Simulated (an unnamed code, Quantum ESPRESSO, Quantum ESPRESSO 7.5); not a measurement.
**The work function of Cu(100), 5 layers, one monolayer of P on bridge sites, level by level**

How much energy does it take to lift an electron out of Cu(100), 5 layers, one monolayer of P on bridge sites, and how far do the settings matter?

Method: plane-wave DFT, PBE, GBRV ultrasoft pseudopotentials (geometry and cross-check by the unnamed code with PAW datasets; geometry under PBE), in Quantum ESPRESSO 7.5.

This is a report of a sequence of runs, with most program output left out.

### 1. Set-up

The cell holds 6 atoms: 5 Cu and 1 P. Cell: a = 2.553 Å, b = 2.553 Å, c = 26.220 Å, α = 90.0°, β = 90.0°, γ = 90.0°. It derives from Cu. Vacuum lies along c.

### 2. Relaxation with the unnamed code

The geometry comes first, from a plane-wave PAW code, so that the later runs on this slab share one structure.

Contents of input.yaml:

```yaml
crystal:
  lattice:
    - [2.5526554801, 0.0, 0.0]
    - [0.0, 2.5526554801, 0.0]
    - [0.0, 0.0, 26.22]
  atoms:
    - { symbol: Cu, position: [0.0, 0.0, 0.3165522502] }
    - { symbol: Cu, position: [0.5, 0.5, 0.3853928299] }
    - { symbol: Cu, position: [0.0, 0.0, 0.4542334096] }
    - { symbol: Cu, position: [0.5, 0.5, 0.5230739893] }
    - { symbol: Cu, position: [0.0, 0.0, 0.591914569] }
    - { symbol: P, position: [0.5, 0.0, 0.6689803628] }
kpoints:
  mp_grid: { grid: [10, 10, 1] }
hamiltonian:
  xc: pbe
scf:
  occupations: { method: fermi_dirac, width: 0.1 }
  convergence: { dr2_threshold: 1.0e-08 }
efield:
  axis: 3
  dipole_correction: true
  ramp_position: 0.97
  ramp_width: 0.04
relax:
  f_tol: 0.01
  constraints: [{ sites: [0, 1, 2] }]
output:
  write_potential: true
  write_density: true
  volumetric_format: npy
```

Started as:

```sh
$ dft run input.yaml --threads 4 --pin off --max-ram 8192MiB --backend cpu --events-out ev --progress --plain --runs-dir out
```

The job ended after 39 s (4 threads of Arm Neoverse V2, shared host; peak memory 0.71 GiB; 2.5 min of CPU time).

The steps of the relaxation:

```csv
step,energy less that of the first step (eV),largest force component (eV/Å)
1,0.0000,0.2044
2,-0.0035,0.1303
3,-0.0056,0.0166
4,-0.0056,0.0041
```

The atoms that moved most (Å):

```csv
atom,dx,dy,dz,length
Cu5,0.000,0.000,0.070,0.070
P6,0.000,0.000,0.062,0.062
Cu4,0.000,0.000,0.024,0.024
```

Final coordinates:

```xyz
6
Lattice="2.5527 0.0000 0.0000 0.0000 2.5527 0.0000 0.0000 0.0000 26.2200" Properties=species:S:1:pos:R:3
Cu    0.0000    0.0000    8.3000
Cu    1.2763    1.2763   10.1050
Cu    0.0000    0.0000   11.9100
Cu    1.2763    1.2763   13.7391
Cu    0.0000    0.0000   15.5904
P     1.2763    0.0000   17.6028
```

 Held were the atoms numbered 1, 2 and 3; the forces quoted are those on the free ones.

This step gave:

- free energy: -33880.5388 eV
- energy at zero smearing: -33880.4950 eV
- smearing term TS: 0.08750 eV
- Fermi energy: 4.116 eV
- symmetry operations: 4
- work function of the upper face: 4.760 eV
- work function of the lower face: 4.545 eV
- dipole along the normal: -0.007736 e·Å

### 3. Ground state

A dipole correction (tefield, dipfield, eamp = 0) lets each face keep its own vacuum level; its ramp sits in the vacuum at emaxpos, and symmetry is switched off.

Level of this step: plane-wave DFT, PBE, GBRV ultrasoft pseudopotentials (Quantum ESPRESSO 7.5).

Contents of scf.in:

```
&control
  prefix = 'scf'
  outdir = './out'
  pseudo_dir = './pseudo'
  calculation = 'scf'
  tprnfor = .true.
  tefield = .true.
  dipfield = .true.
/
&system
  ibrav = 0
  nat = 6
  ntyp = 2
  ecutwfc = 40
  ecutrho = 200
  occupations = 'smearing'
  smearing = 'mv'
  degauss = 0.02
  edir = 3
  emaxpos = 0.97
  eopreg = 0.04
  eamp = 0.0
/
&electrons
  conv_thr = 1e-07
  mixing_beta = 0.4
  electron_maxstep = 120
  mixing_mode = 'local-TF'
/
ATOMIC_SPECIES
  Cu  63.5460  cu_pbe_v1.2.uspp.F.UPF
  P   30.9738  p_pbe_v1.5.uspp.F.UPF
CELL_PARAMETERS angstrom
  2.55265548010000 0.00000000000000 0.00000000000000
  0.00000000000000 2.55265548010000 0.00000000000000
  0.00000000000000 0.00000000000000 26.22000000000000
ATOMIC_POSITIONS crystal
  Cu  0.000000000000 0.000000000000 0.316552250200
  Cu  0.500000000000 0.500000000000 0.385392829900
  Cu  0.000000000000 0.000000000000 0.454233409600
  Cu  0.500000000000 0.500000000000 0.523994147990
  Cu  0.000000000000 0.000000000000 0.594601168115
  P   0.500000000000 0.000000000000 0.671349338503
K_POINTS automatic
  10 10 1 0 0 0
```

Started as:

```sh
$ OMP_NUM_THREADS=1 mpirun -n 4 pw.x -nk 4 -in scf.in > scf.out
```

Read from the output:

- free energy: -27678.7575 eV
- Fermi energy: 3.881 eV
- dipole along the normal: -0.008536 e·Å

The run needed 69 iterations to bring the estimated error under 1e-07 Ry; the largest force on any atom, held or free, is 0.22 eV/Å.

### 4. Electrostatic potential

plot_num = 11 writes the bare and Hartree potential. It leaves out exchange and correlation, which fade slowly, so it flattens close to the surface.

Contents of pot.in:

```
&inputpp
  prefix = 'scf'
  outdir = './out'
  filplot = 'pot.dat'
  plot_num = 11
/
```

Started as:

```sh
$ OMP_NUM_THREADS=1 mpirun -n 4 pp.x -in pot.in > pot.out
```

Numbers from this step:

- work function of the upper face: 4.763 eV
- slope of the potential above: 6.04e-5 eV/Å
- upper vacuum line continued to the top atoms, over the Fermi level: 4.762 eV
- work function of the lower face: 4.526 eV
- slope of the potential below: -9.11e-5 eV/Å
- lower vacuum line continued to the bottom atoms, over the Fermi level: 4.525 eV

The potential energy, planar mean oscillates, so the rows of the table below give means over windows of 1.86 Å about each position, cut where the curve ends. Its maxima inside the range that stand out by 2 % of the span (Å: eV): 9.2: -1.60, 11.0: -1.76, 12.8: -1.43, 14.7: -1.32, 16.5: -0.905. Its minima: 8.3: -20.3, 10.1: -20.6, 11.9: -20.5, 13.8: -20.5, 15.6: -20.8, 17.6: -20.3.

Electrostatic potential energy of an electron, with the sawtooth; zero at the Fermi level. Potential energy, planar mean against z; means over each step:

z (Å), potential energy, planar mean (eV) and a bar from the least value:
```
     0.93        4.5 ##############################
     2.79        4.5 ##############################
     4.65        4.5 ##############################
     6.51        3.7 ############################
     8.37       -9.4 ##
    10.23       -9.9 #
    12.09       -9.8 #
    13.95       -9.7 ##
    15.81       -9.8 ##
    17.67      -10.5 
    19.53        4.1 #############################
    21.39        4.8 ##############################
    23.25        4.8 ##############################
    25.11        4.7 ##############################
```

Electrostatic potential energy in the ca plane at fractional y = 0.000, with atoms of Cu and P within 0.2 Å of it. With pseudopotentials it is smooth inside the atoms' cores, unlike the true potential.

Ten even steps from '0' (-97 eV) to '9' (5 eV), each cell a mean:
```
17999998301799999840168988999999999999999999
68999998746899999974589876799999999999999999
99999999989999999998899731489999999999999999
99999999999999999999998610279999999999999999
99999999999999999999998620379999999999999999
78999999877999999987789854689999999999999999
27999998402799999841278988899999999999999999
06999997200699999820058999999999999999999999
```
Columns run along c (16.0 Å, from fractional 0.33 to 0.94 of the cell; values clipped at the 3rd and 97th percentile), rows up along a (2.6 Å). Atoms in or near the plane, at fractional coordinates: Cu at (0.45, 0.00), Cu at (0.59, 0.00), P at (0.67, 0.50).

The vacuum is flat to 0.1 meV/Å, so its level is well defined. Inside the slab the curve depends on the local part of the pseudopotentials; only the vacuum level has a meaning of its own.

### 5. Planar and running averages

A running mean over one period damps the atomic wiggles and leaves the mean of this pseudopotential's potential.

Contents of avg.in:

```
1
pot.dat
1.0
581
3
3.4109556549
```

Started as:

```sh
$ OMP_NUM_THREADS=1 average.x < avg.in > avg.out
```

Read from the output:

* average.x's running mean inside the slab, on the run's own zero: -6.202 eV
* mean potential by an exact Fourier window inside the slab, on the run's own zero: -6.200 eV

The potential energy (planar mean) oscillates, so the rows of the table below give means over windows of 1.83 Å about each position, cut where the curve ends. Its maxima inside the range that stand out by 2 % of the span (Å: eV): 9.2: -1.60, 11.0: -1.68, 12.9: -1.46, 14.6: -1.34, 16.5: -0.921. Its minima: 8.3: -20.3, 10.1: -20.7, 11.9: -20.4, 13.7: -20.5, 15.6: -20.8, 17.6: -20.3.

Electrostatic potential energy of an electron, with the sawtooth; zero at the Fermi level; window 1.8050 Å. The potential energy by z; means over each step:

```csv
z (Å),planar mean (eV),running mean (eV)
0.92,4.53,4.54
2.75,4.53,4.53
4.58,4.52,4.51
6.41,3.90,3.15
8.23,-9.36,-8.40
10.07,-9.99,-10.1
11.89,-9.91,-9.97
13.73,-9.83,-9.81
15.55,-9.96,-9.71
17.38,-10.8,-9.64
19.21,3.22,1.76
21.05,4.76,4.75
22.88,4.76,4.76
24.70,4.76,4.75
```

Where the running mean is not flat inside, average.x's window, rounded to the grid, doesn't match the spacings there.

### 6. Density by pp.x

plot_num = 0 writes the valence density.

Contents of rho.in:

```
&inputpp
  prefix = 'scf'
  outdir = './out'
  filplot = 'rho.dat'
  plot_num = 0
/
```

Started as:

```sh
$ OMP_NUM_THREADS=1 mpirun -n 4 pp.x -in rho.in > rho.out
```

Read from the output:

- electrons by integration: 100.00 e

Mean over planes. Valence density, planar mean against z:

```csv
z (Å),"valence density, planar mean (e/Å³)"
5.0,2.8e-4
5.5,0.00102
6.0,0.00367
6.5,0.0132
7.0,0.0473
7.5,0.203
8.0,2.05
8.5,3.02
9.0,0.394
9.5,0.521
10.0,3.86
10.5,1.31
11.0,0.312
11.5,1.24
12.0,4.00
12.5,0.544
13.0,0.357
13.5,2.63
14.0,2.42
14.5,0.340
15.0,0.538
15.5,4.00
16.0,1.22
16.5,0.286
17.0,0.364
17.5,0.409
18.0,0.379
18.5,0.201
19.0,0.0529
19.5,0.0118
20.0,0.00257
20.5,5.6e-4
21.0,1.3e-4
```

Valence density in the ca plane at fractional y = 0.000, with atoms of Cu and P within 0.2 Å of it. It is the smooth field of the valence electrons, not physical close to the nuclei.

Ten steps, logarithmic in the rise over the least value, from '0' (0 e/Å³) to '9' (62 e/Å³), each cell a mean:
```
73000002587300000158731111100000000000000000
41000001354100000124421111100000000000000000
10000000111000000011111111110000000000000000
00000000000000000000001112110000000000000000
10000000011000000001111111110000000000000000
21000001132100000012211111110000000000000000
63000001576200000147631111100000000000000000
84100002798310000169841011000000000000000000
```
Columns run along c (16.0 Å, from fractional 0.33 to 0.94 of the cell), rows up along a (2.6 Å). Atoms in or near the plane, at fractional coordinates: Cu at (0.45, 0.00), Cu at (0.59, 0.00), P at (0.67, 0.50).

The density integrates to 100.000 electrons, as the 100 of the input ask.

### 7. Projections on atomic orbitals

Projections on atomic orbitals tell which layers and orbitals hold the states near the zero of energy.

Contents of pdos.in:

```
&projwfc
  prefix = 'scf'
  outdir = './out'
  filpdos = 'pdos'
  Emin = -4.119
  Emax = 7.881
  DeltaE = 0.1
  ngauss = 0
  degauss = 0.01
/
```

Started as:

```sh
$ OMP_NUM_THREADS=1 mpirun -n 4 projwfc.x -in pdos.in > pdos.out
```

Read from the output:

```
spilling of the projection : 0.0051
```

Projected DOS an atom over height of the atomic layer and energy from the Fermi level. Columns are the atomic layers from the bottom up.

Values in states/eV, 22 rows by 6 columns, each cell a mean:
```
0.44 0.25 0.26 0.21 0.18 0.13
0.39 0.28 0.29 0.32 0.28 0.24
0.32 0.22 0.22 0.22 0.22 0.64
0.42 0.35 0.36 0.37 0.42 0.82
0.35 0.29 0.37 0.40 0.40 0.34
0.44 0.30 0.29 0.32 0.32 0.24
2.19 1.34 1.18 0.97 0.62 0.44
5.87 3.76 3.89 3.67 1.72 0.53
4.71 3.07 3.50 4.11 2.87 0.47
3.82 3.06 2.80 2.88 3.04 0.33
2.38 3.31 3.86 3.80 4.21 0.52
1.69 2.51 2.49 2.38 3.36 0.55
1.13 2.79 2.13 2.04 3.16 0.69
0.76 1.87 1.58 1.63 2.00 0.46
0.45 0.98 1.02 0.99 1.11 0.49
0.25 0.44 0.48 0.50 0.51 0.45
0.16 0.29 0.31 0.27 0.31 0.47
0.16 0.26 0.22 0.27 0.31 0.39
0.06 0.10 0.10 0.10 0.12 0.23
0.12 0.23 0.22 0.22 0.18 0.20
0.04 0.07 0.06 0.07 0.09 0.18
0.07 0.15 0.17 0.15 0.10 0.07
```
Columns: height of the atomic layer (Å) from 8.3 to 17.6 (not evenly spaced); rows upwards: energy from the Fermi level (eV) from -8.00 to 1.50.

The atomic orbitals miss 0.5 % of the occupied states; for empty states the projections can miss much more.

### 8. Self-consistent run: open boundaries by the effective screening medium

The effective screening medium with bc1 puts vacuum on both sides and removes the images along the normal. The slab must sit about z = 0, symmetry is kept, and the .esm1 file holds the planar potential.

Contents of esm.in:

```
&control
  prefix = 'esm'
  outdir = './out'
  pseudo_dir = './pseudo'
  calculation = 'scf'
  tprnfor = .true.
/
&system
  ibrav = 0
  nat = 6
  ntyp = 2
  ecutwfc = 40
  ecutrho = 200
  occupations = 'smearing'
  smearing = 'mv'
  degauss = 0.02
  assume_isolated = 'esm'
  esm_bc = 'bc1'
/
&electrons
  conv_thr = 1e-07
  mixing_beta = 0.4
  electron_maxstep = 120
  mixing_mode = 'local-TF'
/
ATOMIC_SPECIES
  Cu  63.5460  cu_pbe_v1.2.uspp.F.UPF
  P   30.9738  p_pbe_v1.5.uspp.F.UPF
CELL_PARAMETERS angstrom
  2.55265548010000 0.00000000000000 0.00000000000000
  0.00000000000000 2.55265548010000 0.00000000000000
  0.00000000000000 0.00000000000000 26.22000000000000
ATOMIC_POSITIONS crystal
  Cu  0.000000000000 0.000000000000 -0.177398544152
  Cu  0.500000000000 0.500000000000 -0.108557964452
  Cu  0.000000000000 0.000000000000 -0.039717384752
  Cu  0.500000000000 0.500000000000 0.030043353638
  Cu  0.000000000000 0.000000000000 0.100650373763
  P   0.500000000000 0.000000000000 0.177398544152
K_POINTS automatic
  10 10 1 0 0 0
```

Started as:

```sh
$ OMP_NUM_THREADS=1 mpirun -n 4 pw.x -nk 4 -in esm.in > esm.out
```

This step gave:

* free energy: -27678.7576 eV
* Fermi energy: -4.645 eV
* vacuum line at the lower end of the cell, over the Fermi level: 4.543 eV
* vacuum line at the upper end of the cell, over the Fermi level: 4.747 eV

The potential energy, planar mean oscillates, so the rows of the table below give means over windows of 1.86 Å about each position, cut where the curve ends. Its maxima inside the range that stand out by 2 % of the span (Å: eV): -3.7: -1.60, -2.0: -1.71, -0.1: -1.43, 1.8: -1.36, 3.6: -0.930. Its minima: -4.7: -20.4, -2.8: -20.5, -1.1: -20.6, 0.8: -20.5, 2.7: -20.7, 4.7: -20.3.

Electrostatic potential energy of an electron; zero at the Fermi level. Potential energy, planar mean against z; means over each step:

```csv
z (Å),"potential energy, planar mean (eV)"
-12.12,4.54
-10.26,4.54
-8.40,4.54
-6.54,3.89
-4.68,-9.24
-2.82,-9.86
-0.96,-9.75
0.90,-9.70
2.76,-9.81
4.62,-10.7
6.48,3.90
8.34,4.74
10.20,4.75
12.06,4.75
```

The vacuum levels are read from the outermost 0.7 Å of the cell on either side.

The run needed 56 iterations to bring the estimated error under 1e-07 Ry; the largest force on any atom, held or free, is 0.19 eV/Å.

The upper level is 4.747 eV against 4.763 eV from the periodic run.

### 9. Self-consistent run: PW91, GBRV ultrasoft

The geometry stays; functional or pseudopotentials change.

Level of this step: plane-wave DFT, PW91, GBRV ultrasoft pseudopotentials made under PBE (Quantum ESPRESSO 7.5). input_dft overrides the functional of the files.

gbrv-pw91.in is the input of step 8 with these lines changed:

```diff
@@ -1,3 +1,3 @@
 &control
-  prefix = 'esm'
+  prefix = 'gbrv-pw91'
   outdir = './out'
@@ -13,2 +13,3 @@
   ecutrho = 200
+  input_dft = 'pw91'
   occupations = 'smearing'
```

Started as:

```sh
$ OMP_NUM_THREADS=1 mpirun -n 4 pw.x -nk 4 -in gbrv-pw91.in > gbrv-pw91.out
```

Numbers from this step:

* free energy: -27690.9425 eV
* Fermi energy: -4.688 eV
* vacuum line at the lower end of the cell, over the Fermi level: 4.592 eV
* vacuum line at the upper end of the cell, over the Fermi level: 4.784 eV

Electrostatic potential energy of an electron; zero at the Fermi level. Potential energy, planar mean against z:

```csv
z (Å),"potential energy, planar mean (eV)"
-13.0,4.59
-12.5,4.59
-12.0,4.59
-11.5,4.59
-11.0,4.59
-10.5,4.59
-10.0,4.59
-9.5,4.59
-9.0,4.59
-8.5,4.59
-8.0,4.58
-7.5,4.57
-7.0,4.50
-6.5,4.27
-6.0,3.45
-5.5,0.409
-5.0,-12.2
-4.5,-18.4
-4.0,-3.55
-3.5,-3.60
-3.0,-18.6
-2.5,-12.8
-2.0,-1.76
-1.5,-8.60
-1.0,-20.1
-0.5,-6.09
0.0,-1.80
0.5,-14.6
1.0,-17.0
1.5,-2.45
2.0,-3.88
2.5,-19.0
3.0,-12.3
3.5,-1.11
4.0,-5.60
4.5,-19.1
5.0,-14.0
5.5,-0.637
6.0,3.56
6.5,4.51
7.0,4.72
7.5,4.77
8.0,4.78
8.5,4.78
9.0,4.78
9.5,4.78
10.0,4.78
10.5,4.78
11.0,4.78
11.5,4.78
12.0,4.78
12.5,4.78
13.0,4.78
```

The upper face goes from 4.747 eV (PBE, GBRV) to 4.784 eV, a change of +0.037 eV.

### 10. SCF with pw.x: rev-vdW-DF2, GBRV ultrasoft

Level of this step: plane-wave DFT, rev-vdW-DF2, GBRV ultrasoft pseudopotentials made under PBE (Quantum ESPRESSO 7.5). input_dft overrides the functional of the files.

gbrv-vdw-df2-b86r.in is the input of step 9 with these lines changed:

```diff
@@ -1,3 +1,3 @@
 &control
-  prefix = 'gbrv-pw91'
+  prefix = 'gbrv-vdw-df2-b86r'
   outdir = './out'
@@ -13,3 +13,3 @@
   ecutrho = 200
-  input_dft = 'pw91'
+  input_dft = 'vdw-df2-b86r'
   occupations = 'smearing'
```

Started as:

```sh
$ OMP_NUM_THREADS=1 mpirun -n 4 pw.x -nk 4 -in gbrv-vdw-df2-b86r.in > gbrv-vdw-df2-b86r.out
```

Read from the output:

| Quantity | Value |
| --- | --- |
| free energy | -27666.9661 eV |
| Fermi energy | -4.865 eV |
| vacuum line at the lower end of the cell, over the Fermi level | 4.803 eV |
| vacuum line at the upper end of the cell, over the Fermi level | 4.928 eV |

Electrostatic potential energy of an electron; zero at the Fermi level. Potential energy, planar mean against z:

```csv
z (Å),"potential energy, planar mean (eV)"
-13.0,4.80
-12.5,4.80
-12.0,4.80
-11.5,4.80
-11.0,4.80
-10.5,4.80
-10.0,4.80
-9.5,4.80
-9.0,4.80
-8.5,4.80
-8.0,4.79
-7.5,4.77
-7.0,4.70
-6.5,4.45
-6.0,3.59
-5.5,0.514
-5.0,-12.2
-4.5,-18.5
-4.0,-3.49
-3.5,-3.52
-3.0,-18.6
-2.5,-12.7
-2.0,-1.65
-1.5,-8.53
-1.0,-20.1
-0.5,-6.00
0.0,-1.69
0.5,-14.6
1.0,-17.0
1.5,-2.34
2.0,-3.78
2.5,-19.1
3.0,-12.3
3.5,-1.07
4.0,-5.60
4.5,-19.1
5.0,-14.0
5.5,-0.640
6.0,3.61
6.5,4.62
7.0,4.86
7.5,4.91
8.0,4.92
8.5,4.93
9.0,4.93
9.5,4.93
10.0,4.93
10.5,4.93
11.0,4.93
11.5,4.93
12.0,4.93
12.5,4.93
13.0,4.93
```

The upper face goes from 4.747 eV (PBE, GBRV) to 4.928 eV, a change of +0.181 eV.

[end of part 1 of 2]

[Logs are printed without paths, hosts, clocks, repeated set-up lines and the standing remarks that a program may print on its own settings, such as how far it seeks lower states.]

[Hosts, paths, dates, database ids (printed as entryN), source tags and the programs' standing remarks are cut or masked in the printed files.]

[Maps of the electrostatic potential energy from the unnamed code leave out the sawtooth potential of an applied field or a dipole correction, so their vacuum need not be flat; planar profiles and work functions include it.]
